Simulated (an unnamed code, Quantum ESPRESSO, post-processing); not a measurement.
# Calculated records

Ballistic transmission: 3 layers of Pd in Nb(100), on the host's sites. The cell holds 24 atoms: 21 Nb and 3 Pd. Its edges and angles: a = 3.320 Å, b = 3.320 Å, c = 39.022 Å, α = 90.0°, β = 90.0°, γ = 90.0°. It derives from Nb. Regions: left lead, 10 atoms (10 Nb); channel, 4 atoms (3 Pd and 1 Nb); right lead, 10 atoms (10 Nb). The structure is stacked along c, and the current runs across the ab planes. The calculation used plane-wave DFT, PBE, GBRV ultrasoft pseudopotentials (and 2 further levels or steps) in Quantum ESPRESSO 7.5, the unnamed code and post-processing, with cutoff 40 Ry, smearing, Marzari-Vanderbilt smearing, smearing width 0.01 Ry, SCF threshold 1.00e-7 Ry, gbrv-pbe-1.5 potentials, 7×7×1 k-mesh, mpi ranks 4, pools 2, omp threads 1, 3 layers in one of its runs. The conductance by pwcond, in doubt is 0.595 G₀ and the conductance by the unnamed code is 0.600 G₀. pwcond (PBE, GBRV ultrasoft) gives 0.595 G₀ and the unnamed code (PAW) 0.600 G₀ a cell at the Fermi level; the pwcond value is in doubt, since it shows channel counts that differ from the second code's on over 12 % of the mesh's weight. No independent third code was run. The geometry is as built, not relaxed, and the leads are short.

Wall times in the study that this comes from, which may hold more runs than are used here (PBE, Nb7Pd, 24 atoms), on shared hosts:

| program | run | k-mesh | cutoff | hardware | wall time |
| --- | --- | --- | --- | --- | --- |
| unnamed code | SCF and transmission | 7×7×1 | 420 eV | 4 threads of Arm Neoverse V1 | 33 s |

Each time is that of one step. Some steps read the files of earlier runs, which need not all be listed here.

[Hosts, paths, dates, database ids (printed as entryN), source tags and the programs' standing remarks are cut or masked in the printed files.]

[Maps of the electrostatic potential energy from the unnamed code leave out the sawtooth potential of an applied field or a dipole correction, so their vacuum need not be flat; planar profiles and work functions include it.]
